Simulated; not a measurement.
# The Cl-SiSi-Cl chair bilayer (AA) between two gates, part 2 of 4

How do the bands of the Cl-SiSi-Cl chair bilayer (AA) follow a displacement field between two gates?

Plane-wave DFT, r2SCAN-D4, built-in PAW (the session's first sound run).

So far. Step 2 (Relaxation): The lattice constant a goes from 3.663 to 3.888 Å.

## (3) Gated layer, displacement field 0

The slab is cut off from its images along the normal. Two sheets of opposite charge stand for the gates, so the stack stays neutral in a displacement field; barriers ahead of the sheets keep electrons from leaking to them. The uncharged case sets the zero.

The cell differs from the one that the last finished run ended in (c 57.200 → 55.713 Å).

The input, input.yaml:

```yaml
crystal:
  lattice:
    - [3.887797223, 0.0, 0.0]
    - [-1.9438986115, 3.3669311599, 0.0]
    - [0.0, 0.0, 55.7133204265]
  atoms:
    - { symbol: Cl, position: [0.6666666667, 0.3333333333, 0.3868015734] }
    - { symbol: Si, position: [0.6666666667, 0.3333333333, 0.4238436371] }
    - { symbol: Si, position: [0.3333333333, 0.6666666667, 0.4369942044] }
    - { symbol: Cl, position: [0.3333333333, 0.6666666667, 0.474043893] }
    - { symbol: Cl, position: [0.6666666667, 0.3333333333, 0.525956107] }
    - { symbol: Si, position: [0.6666666667, 0.3333333333, 0.5630057956] }
    - { symbol: Si, position: [0.3333333333, 0.6666666667, 0.5761563629] }
    - { symbol: Cl, position: [0.3333333333, 0.6666666667, 0.6131984266] }
  periodic: [true, true, false]
  symmetry: { detect: true }
kpoints:
  mp_grid: { grid: [24, 24, 1] }
  band_path:
    path: [[0, 0, 0], [0.5, 0, 0], [0.33333333, 0.33333333, 0], [0, 0, 0]]
    npoints: 16
hamiltonian:
  xc: r2scan
  dispersion: d4
scf:
  occupations: { method: fermi_dirac, width: 0.02585 }
  convergence: { dr2_threshold: 1.0e-10 }
output:
  forces: true
  eigenvalues: true
  dos: { projected: true, e_range: [-3, 3], de: 0.01 }
  write_potential: true
  write_density: true
  volumetric_format: npy
  elf: true
external_charges:
  - { charge: 0, barrier: 10, axis: 3, height: 37.163, sigma: 0.25 }
  - { charge: 0, barrier: 10, axis: 3, height: 18.55, sigma: 0.25 }
```

Command:

```sh
dft run input.yaml --threads 8 --pin off --max-ram 12288MiB --backend cpu --events-out ev --progress --plain --runs-dir out
```

Numbers of over 12 decimals in the logs are rounded to 6 here.

The log of the run:

```text
[...]
Crystal: 8 atoms, lattice volume = 729.284 Å³
Basis set: ecut = 500 eV, 18437 PW (Γ), exchange–correlation on 120×120×1728 points (64 copies of the dense FFT grid, shifted against one another)
Bands: 30, of which v1, the nominal top of the filled ones, is band 22 counted from 1 (21 counted from 0)
Symmetry: 6 space group operations
k-points: 61 of 576 (time reversal used)
[...]
SCF iter   1: F=—  HF=-6897.139748 eV  |F-HF|=—  |Δ(HF+E_count)|=         —  Δρ=2.58e-3  dr2=4.49e-2  dr2_τ=7.98e-2  ethr=1.77e-3  ⟨swp⟩=15.6  Hψ=17396  notcnv=0  defer=24
[...]
SCF iter  11: F=-6897.213441 eV  HF=-6897.213441 eV  |F-HF|=2.43e-10  |Δ(HF+E_count)|=  1.36e-11  Δρ=4.29e-8  dr2=1.65e-11  dr2_τ=9.25e-13  ethr=1.00e-12  ⟨swp⟩=20.8  Hψ=17840  notcnv=0
SCF 1 converged in 11 iterations: F = -6897.213441 eV  dr2 = 1.65e-11
[...]
NSCF: frozen V_eff on 49 k-points
[...]
SCF converged after 11 iterations
Free energy (F): -6897.213441 eV
[...]
Internal energy: -6897.213441 eV  (E = F + TS)
E sigma→0 (E₀):  -6897.213441 eV
Fermi energy:    -5.185222 eV
[...]
--- Forces (eV/Å), atoms and charges each counted from 1 ---
  atom   1  Cl     0.00000000     0.00000000     0.00454340
  atom   2  Si     0.00000000    -0.00000000     0.00296636
  atom   3  Si     0.00000000     0.00000000    -0.00216842
  atom   4  Cl     0.00000000    -0.00000000     0.00089664
  atom   5  Cl     0.00000000     0.00000000    -0.00089601
  atom   6  Si     0.00000000    -0.00000000     0.00216882
  atom   7  Si     0.00000000     0.00000000    -0.00296949
  atom   8  Cl    -0.00000000    -0.00000000    -0.00454910
  external charge   1     0.00000000     0.00000000     0.00676729
  external charge   2     0.00000000     0.00000000    -0.00675930
  max |Σ_I F_I| component, the external charges' with the atoms': 1.79e-7 eV/Å
--- Band table (eV; the first three rows and the last of 61) ---
  k-point 0: bands = [... 18 lower, -5.9539, -5.9539, -5.9299, -5.9299, -4.4811, -4.3571, -2.1712, -2.1712, ... 4 higher]
  k-point 1: bands = [... 18 lower, -6.1007, -6.0774, -5.9855, -5.9604, -4.3902, -4.2531, -2.1987, -2.1665, ... 4 higher]
  k-point 2: bands = [... 18 lower, -6.4424, -6.4238, -6.0723, -6.0440, -4.1986, -4.0389, -2.3042, -2.2359, ... 4 higher]
  k-point 60: bands = [... 18 lower, -8.8018, -8.8018, -8.1900, -8.0317, -1.6441, -1.6441, -1.4196, -1.4196, ... 4 higher]
```

Elapsed: 64 s, on 8 threads of Arm Neoverse V2, shared host; peak memory 3.7 GiB.

Reading the cycles: dr2 is the Hartree energy of the density residual (eV), the measure of convergence; HF is the Harris–Foulkes estimate of the energy, which meets the free energy F at convergence.

Numbers from this step:

```yaml
gap_on_the_k_mesh: 1.449 eV
gap_along_the_path: 1.449 eV
smallest_direct_gap_along_the_path: 1.449 eV
gap_the_smaller_of_path_and_mesh: 1.449 eV
potential_beyond_the_upper_barrier_and_gate_less_the_barrier_from_the_fermi_level: 5.185 eV
```

Running mean over a fixed 2.7 Å (it still follows the layers) of the planar mean; beyond a gate it holds the 10 eV model barrier. The electron's electrostatic potential energy less the Fermi level by z:

z (Å), electron's electrostatic potential energy less the Fermi level (eV) and a bar from the least value:
```
        4       15.2 ##############################
        6       15.2 ##############################
        8       15.2 ##############################
       10       15.2 ##############################
       12       15.2 ##############################
       14       15.2 ##############################
       16       15.2 ##############################
       18       11.8 #########################
       20        4.0 ##############
       22       -0.8 #######
       24       -5.7 
       26       -1.2 #######
       28        1.4 ##########
       30       -2.8 ####
       32       -5.7 
       34       -0.1 ########
       36        5.1 ################
       38       12.9 ###########################
       40       15.2 ##############################
       42       15.2 ##############################
       44       15.2 ##############################
       46       15.2 ##############################
       48       15.2 ##############################
       50       15.2 ##############################
```

Density of states against energy, zero at the Fermi level of the run, which the smearing sets inside the gap; read off at these points:

```
energy (eV)  density of states (states/eV a cell)
      -3.00                                  1.58
      -2.90                                  1.93
      -2.80                                  2.52
      -2.70                                  2.57
      -2.60                                  2.62
      -2.50                                  2.60
      -2.40                                  2.60
      -2.30                                  2.66
      -2.20                                  2.73
      -2.10                                  2.79
      -2.00                                  3.01
      -1.90                                  3.30
      -1.80                                  4.07
      -1.75                                  4.25
      -1.70                                  3.26
      -1.60                                  2.57
      -1.50                                  2.15
      -1.40                                  1.87
      -1.30                                  1.64
      -1.20                                  1.48
      -1.10                                  1.35
      -1.00                                  1.16
      -0.90                                  1.12
      -0.80                                 0.818
      -0.70                                     0
      -0.60                                     0
      -0.50                                     0
      -0.40                                     0
      -0.30                                     0
      -0.20                                     0
      -0.10                                     0
       0.00                                     0
       0.10                                     0
       0.20                                     0
       0.30                                     0
       0.40                                     0
       0.50                                     0
       0.60                                     0
       0.70                                8.9e-5
       0.80                                 0.153
       0.90                                 0.339
       1.00                                 0.412
       1.10                                 0.619
       1.20                                  2.21
       1.30                                  2.40
       1.40                                  2.94
       1.45                                  3.81
       1.50                                  3.70
       1.60                                  3.13
       1.70                                  2.31
       1.80                                  1.99
       1.90                                  1.74
       2.00                                  1.61
       2.10                                  1.50
       2.20                                  1.42
       2.30                                  1.30
       2.40                                  1.19
       2.50                                  1.15
       2.60                                  2.50
       2.67                                  5.20
       2.70                                  4.95
```

Projected DOS per atom over height of the atomic layer and energy from the Fermi level. Layers: Cl Si Si Cl Cl Si Si Cl from below.

Ten even steps from '0' (0.000 states/eV) to '9' (0.628 states/eV), each cell a mean:
```
26622662
03300330
04400440
15511551
19911991
07700770
01100110
00000000
00000000
00000000
00000000
00000000
00000000
01100110
13311331
24422442
36633663
68866886
55555555
54455445
63366336
52255225
```
Columns: height of the atomic layer (Å) from 21.6 to 34.2 (not evenly spaced); rows upwards: energy from the Fermi level (eV) from -2.98 to 2.67.

Electronic bands along the path, in eV, zero at the Fermi level of the run, which the smearing sets inside the gap:

| point | band 19 | band 20 | band 21 | band 22 | band 23 | band 24 | band 25 | band 26 |
| --- | --- | --- | --- | --- | --- | --- | --- | --- |
| Γ | -0.77 | -0.77 | -0.74 | -0.74 | 0.70 | 0.83 | 3.01 | 3.01 |
| halfway | -2.85 | -2.77 | -1.42 | -1.37 | 1.44 | 1.51 | 2.51 | 2.63 |
| M | -3.74 | -3.64 | -1.82 | -1.74 | 1.10 | 1.11 | 3.09 | 3.20 |
| halfway | -3.69 | -3.65 | -2.52 | -2.41 | 2.73 | 2.74 | 3.32 | 3.47 |
| K | -3.62 | -3.62 | -3.00 | -2.85 | 3.54 | 3.54 | 3.77 | 3.77 |
| halfway | -2.96 | -2.88 | -1.95 | -1.87 | 2.11 | 2.20 | 3.34 | 3.36 |
| Γ | -0.77 | -0.77 | -0.74 | -0.74 | 0.70 | 0.83 | 3.01 | 3.01 |

Valence density in the ca plane at fractional y = 0.333, with atoms of Cl and Si within 0.2 Å of it. It is the smooth field of the valence electrons, not physical close to the nuclei.

Ten even steps from '0' (0.0 e/Å³) to '9' (1.7 e/Å³), each cell a mean:
```
00000000000000000123211112210000000000023211
00000000000000001379742112210000000000269853
00000000000000001685884200110000000001495795
00000000000000001673884200110000000001494695
00000000000000001489852212210000000000279963
00000000000000000134311112210000000000123321
00000000000000000000000011110000110000000000
00000000000000000000000001110001110000000000
00000000000000000000000001110001111000000000
00000000000000000000000011110000110000000000
```
Columns run along c (16.0 Å, from fractional 0.26 to 0.55 of the cell), rows up along a (3.9 Å). Atoms in or near the plane, at fractional coordinates: Cl at (0.39, 0.67), Si at (0.42, 0.67), Cl at (0.53, 0.67).

ELF in the ca plane at fractional y = 0.333, with atoms of Cl and Si within 0.2 Å of it. It is the smooth field of the valence electrons, not physical close to the nuclei.

Values, 6 rows by 16 columns, each cell a mean:
```
0.00 0.00 0.00 0.00 0.01 0.25 0.82 0.77 0.45 0.82 0.33 0.20 0.21 0.23 0.85 0.67
0.00 0.00 0.00 0.00 0.01 0.34 0.78 0.66 0.52 0.40 0.23 0.01 0.01 0.41 0.71 0.74
0.00 0.00 0.00 0.00 0.01 0.33 0.82 0.74 0.51 0.52 0.27 0.03 0.03 0.38 0.79 0.76
0.00 0.00 0.00 0.00 0.00 0.19 0.73 0.67 0.39 0.85 0.34 0.34 0.37 0.16 0.77 0.55
0.00 0.00 0.00 0.00 0.00 0.02 0.13 0.11 0.19 0.66 0.30 0.63 0.70 0.06 0.14 0.08
0.00 0.00 0.00 0.00 0.00 0.04 0.29 0.25 0.24 0.73 0.32 0.59 0.65 0.05 0.32 0.18
```
Columns run along c (16.0 Å, from fractional 0.26 to 0.55 of the cell), rows up along a (3.9 Å). Atoms in or near the plane, at fractional coordinates: Cl at (0.39, 0.67), Si at (0.42, 0.67), Cl at (0.53, 0.67).

Electrostatic potential energy in the ca plane at fractional y = 0.333, with atoms of Cl and Si within 0.2 Å of it. With pseudopotentials it is smooth inside the atoms' cores, unlike the true potential.

Values in eV, 6 rows by 16 columns, each cell a mean:
```
 10  10  10   9   1   0  -9 -13 -13 -17  -4  -1   0  -1 -13 -10
 10  10  10   9   1  -1 -34 -43 -34 -46  -6  -1   0  -3 -44 -33
 10  10  10   9   1  -1 -28 -36 -29 -40  -6  -1   0  -3 -38 -28
 10  10  10   9   1   0  -4  -6  -8 -10  -4  -1  -1  -1  -5  -5
 10  10  10   9   1   0   0  -1  -3  -7  -6  -3  -2   0   0  -1
 10  10  10   9   1   0   0  -1  -3  -7  -5  -3  -2   0  -1  -1
```
Columns run along c (16.0 Å, from fractional 0.26 to 0.55 of the cell; values clipped at the 3rd and 97th percentile), rows up along a (3.9 Å). Atoms in or near the plane, at fractional coordinates: Cl at (0.39, 0.67), Si at (0.42, 0.67), Cl at (0.53, 0.67).

The gap, the smaller of path and mesh, is 1.449 eV.

## (4) Gated layer, displacement field 1.81 V/nm

input.yaml, as its differences from that of step 3:

```diff
@@ -30,3 +30,2 @@
   eigenvalues: true
-  dos: { projected: true, e_range: [-3, 3], de: 0.01 }
   write_potential: true
@@ -34,5 +33,6 @@
   volumetric_format: npy
-  elf: true
 external_charges:
   - { charge: 0, barrier: 10, axis: 3, height: 37.163, sigma: 0.25 }
+  - { charge: -0.01309, axis: 3, height: 38.663, sigma: 0.42 }
   - { charge: 0, barrier: 10, axis: 3, height: 18.55, sigma: 0.25 }
+  - { charge: 0.01309, axis: 3, height: 17.05, sigma: 0.42 }
```

The log of the run:

```text
[...]
Crystal: 8 atoms, lattice volume = 729.284 Å³
Basis set: ecut = 500 eV, 18437 PW (Γ), exchange–correlation on 120×120×1728 points (64 copies of the dense FFT grid, shifted against one another)
Bands: 30, of which v1, the nominal top of the filled ones, is band 22 counted from 1 (21 counted from 0)
Symmetry: 6 space group operations
k-points: 61 of 576 (time reversal used)
[...]
SCF iter   1: F=—  HF=-6897.178855 eV  |F-HF|=—  |Δ(HF+E_count)|=         —  Δρ=3.17e-3  dr2=3.46e-1  dr2_τ=8.12e-2  ethr=1.77e-3  ⟨swp⟩=15.8  Hψ=18277  notcnv=0  defer=21
[...]
SCF iter  12: F=-6897.201455 eV  HF=-6897.201455 eV  |F-HF|=1.74e-10  |Δ(HF+E_count)|=  2.38e-10  Δρ=5.12e-8  dr2=3.82e-11  dr2_τ=2.41e-12  ethr=1.00e-12  ⟨swp⟩=26.1  Hψ=20526  notcnv=0
SCF 1 converged in 12 iterations: F = -6897.201455 eV  dr2 = 3.82e-11
[...]
SCF converged after 12 iterations
Free energy (F): -6897.201455 eV
[...]
Internal energy: -6897.201455 eV  (E = F + TS)
E sigma→0 (E₀):  -6897.201455 eV
Fermi energy:    -5.169260 eV
[...]
--- Forces (eV/Å), atoms and charges each counted from 1 ---
  atom   1  Cl     0.00000000     0.00000000    -0.06589218
  atom   2  Si     0.00000000    -0.00000000     0.07296618
  atom   3  Si     0.00000000     0.00000000     0.06533031
  atom   4  Cl     0.00000000    -0.00000000    -0.06568629
  atom   5  Cl     0.00000000     0.00000000    -0.07020904
  atom   6  Si     0.00000000    -0.00000000     0.07048838
  atom   7  Si     0.00000000     0.00000000     0.06636658
  atom   8  Cl     0.00000000    -0.00000000    -0.07227006
  external charge   1     0.00000000     0.00000000     0.00624150
  external charge   2     0.00000000     0.00000000    -0.00118441
  external charge   3     0.00000000     0.00000000    -0.00733684
  external charge   4     0.00000000     0.00000000     0.00118423
  max |Σ_I F_I| component, the external charges' with the atoms': 1.65e-6 eV/Å
--- Band table (eV; the first three rows and the last of 61) ---
  k-point 0: bands = [... 18 lower, -6.1462, -6.1462, -5.7386, -5.7386, -4.6325, -4.2078, -2.3645, -2.3645, ... 4 higher]
  k-point 1: bands = [... 18 lower, -6.2933, -6.1773, -5.8858, -5.7696, -4.5371, -4.1084, -2.3864, -2.2891, ... 4 higher]
  k-point 2: bands = [... 18 lower, -6.6371, -6.2625, -6.2299, -5.8547, -4.3383, -3.9016, -2.4765, -2.0722, ... 4 higher]
  k-point 60: bands = [... 18 lower, -8.7210, -8.6386, -8.3262, -7.8921, -1.7690, -1.7606, -1.3249, -1.2785, ... 4 higher]
```

Run time: 66 s. Hardware: 8 threads; peak memory 3.5 GiB; 8.6 min of CPU time.

This step gave:

| Quantity | Value |
| --- | --- |
| gap on the k-mesh | 1.106 eV |
| gap along the path | 1.106 eV |
| smallest direct gap along the path | 1.106 eV |
| gap, the smaller of path and mesh | 1.106 eV |
| potential beyond the upper barrier and gate, less the barrier, from the Fermi level | 6.128 eV |

The electronic bands at the labelled points (eV, zero at the Fermi level of the run, which the smearing sets inside the gap):

```
  point  band 19  band 20  band 21  band 22  band 23  band 24  band 25  band 26
      Γ    -0.98    -0.98    -0.57    -0.57     0.54     0.96     2.80     2.80
halfway    -3.03    -2.62    -1.62    -1.21     1.26     1.67     2.34     2.77
      M    -3.60    -3.50    -2.00    -1.59     0.89     1.29     2.94     3.19
halfway    -3.58    -3.52    -2.69    -2.27     2.52     2.92     3.18     3.38
      K    -3.55    -3.47    -3.16    -2.72     3.40     3.41     3.84     3.89
halfway    -3.14    -2.73    -2.14    -1.72     1.93     2.35     3.13     3.53
      Γ    -0.98    -0.98    -0.57    -0.57     0.54     0.96     2.80     2.80
```

Force by atom:

```csv
atom,x (eV/Å),y (eV/Å),z (eV/Å),size
Cl1,0.0000,0.0000,-0.0659,0.0659
Si2,0.0000,0.0000,0.0730,0.0730
Si3,0.0000,0.0000,0.0653,0.0653
Cl4,0.0000,0.0000,-0.0657,0.0657
Cl5,0.0000,0.0000,-0.0702,0.0702
Si6,0.0000,0.0000,0.0705,0.0705
Si7,0.0000,0.0000,0.0664,0.0664
Cl8,0.0000,0.0000,-0.0723,0.0723
```

The gap, the smaller of path and mesh, is 1.106 eV.

## (5) Gated layer, displacement field -1.81 V/nm

input.yaml, as its differences from that of step 4:

```diff
@@ -35,4 +35,4 @@
   - { charge: 0, barrier: 10, axis: 3, height: 37.163, sigma: 0.25 }
-  - { charge: -0.01309, axis: 3, height: 38.663, sigma: 0.42 }
+  - { charge: 0.01309, axis: 3, height: 38.663, sigma: 0.42 }
   - { charge: 0, barrier: 10, axis: 3, height: 18.55, sigma: 0.25 }
-  - { charge: 0.01309, axis: 3, height: 17.05, sigma: 0.42 }
+  - { charge: -0.01309, axis: 3, height: 17.05, sigma: 0.42 }
```

The log of the run:

```text
[...]
Crystal: 8 atoms, lattice volume = 729.284 Å³
Basis set: ecut = 500 eV, 18437 PW (Γ), exchange–correlation on 120×120×1728 points (64 copies of the dense FFT grid, shifted against one another)
Bands: 30, of which v1, the nominal top of the filled ones, is band 22 counted from 1 (21 counted from 0)
Symmetry: 6 space group operations
k-points: 61 of 576 (time reversal used)
[...]
--- Band table (eV; the first three rows and the last of 61) ---
  k-point 0: bands = [... 18 lower, -6.1463, -6.1463, -5.7387, -5.7387, -4.6326, -4.2079, -2.3646, -2.3646, ... 4 higher]
  k-point 1: bands = [... 18 lower, -6.2934, -6.1773, -5.8858, -5.7697, -4.5372, -4.1084, -2.3864, -2.2892, ... 4 higher]
  k-point 2: bands = [... 18 lower, -6.6372, -6.2626, -6.2299, -5.8547, -4.3383, -3.9016, -2.4766, -2.0723, ... 4 higher]
  k-point 60: bands = [... 18 lower, -8.7211, -8.6386, -8.3263, -7.8922, -1.7690, -1.7607, -1.3250, -1.2785, ... 4 higher]
[key lines of the parts left out:]
SCF converged after 12 iterations
Free energy (F): -6897.201455 eV
Fermi energy:    -5.169317 eV
```

The job ended after 65 s (8 threads; peak memory 3.5 GiB; 8.6 min of CPU time).

The gap, the smaller of path and mesh, is 1.106 eV.

## (6) Gated layer, displacement field 3.62 V/nm

input.yaml, as its differences from that of step 5:

```diff
@@ -35,4 +35,4 @@
   - { charge: 0, barrier: 10, axis: 3, height: 37.163, sigma: 0.25 }
-  - { charge: 0.01309, axis: 3, height: 38.663, sigma: 0.42 }
+  - { charge: -0.02618, axis: 3, height: 38.663, sigma: 0.42 }
   - { charge: 0, barrier: 10, axis: 3, height: 18.55, sigma: 0.25 }
-  - { charge: -0.01309, axis: 3, height: 17.05, sigma: 0.42 }
+  - { charge: 0.02618, axis: 3, height: 17.05, sigma: 0.42 }
```

The log of the run:

```text
[...]
Crystal: 8 atoms, lattice volume = 729.284 Å³
Basis set: ecut = 500 eV, 18437 PW (Γ), exchange–correlation on 120×120×1728 points (64 copies of the dense FFT grid, shifted against one another)
Bands: 30, of which v1, the nominal top of the filled ones, is band 22 counted from 1 (21 counted from 0)
Symmetry: 6 space group operations
k-points: 61 of 576 (time reversal used)
[...]
--- Band table (eV; the first three rows and the last of 61) ---
  k-point 0: bands = [... 18 lower, -6.3507, -6.3507, -5.5373, -5.5373, -4.8339, -4.0131, -2.5698, -2.5698, ... 4 higher]
  k-point 1: bands = [... 18 lower, -6.4978, -6.3818, -5.6844, -5.5683, -4.7377, -3.9146, -2.5914, -2.4944, ... 4 higher]
  k-point 2: bands = [... 18 lower, -6.8412, -6.4669, -6.0281, -5.6533, -4.5372, -3.7099, -2.6808, -2.2775, ... 4 higher]
  k-point 60: bands = [... 18 lower, -8.5763, -8.5139, -8.4025, -7.6931, -1.9743, -1.9410, -1.1558, -1.0789, ... 4 higher]
[key lines of the parts left out:]
SCF converged after 18 iterations
Free energy (F): -6897.165505 eV
Fermi energy:    -5.169278 eV
```

Elapsed: 75 s, on 8 threads; peak memory 3.6 GiB; 9.9 min of CPU time.

The gap, the smaller of path and mesh, is 0.703 eV.

[end of part 2 of 4]

[Logs are printed without paths, hosts, clocks, repeated set-up lines and the standing remarks that a program may print on its own settings, such as how far it seeks lower states.]

[Hosts, paths, dates, database ids (printed as entryN), source tags and the programs' standing remarks are cut or masked in the printed files.]

[Maps of the electrostatic potential energy from the program leave out the sawtooth potential of an applied field or a dipole correction, so their vacuum need not be flat; planar profiles and work functions include it.]
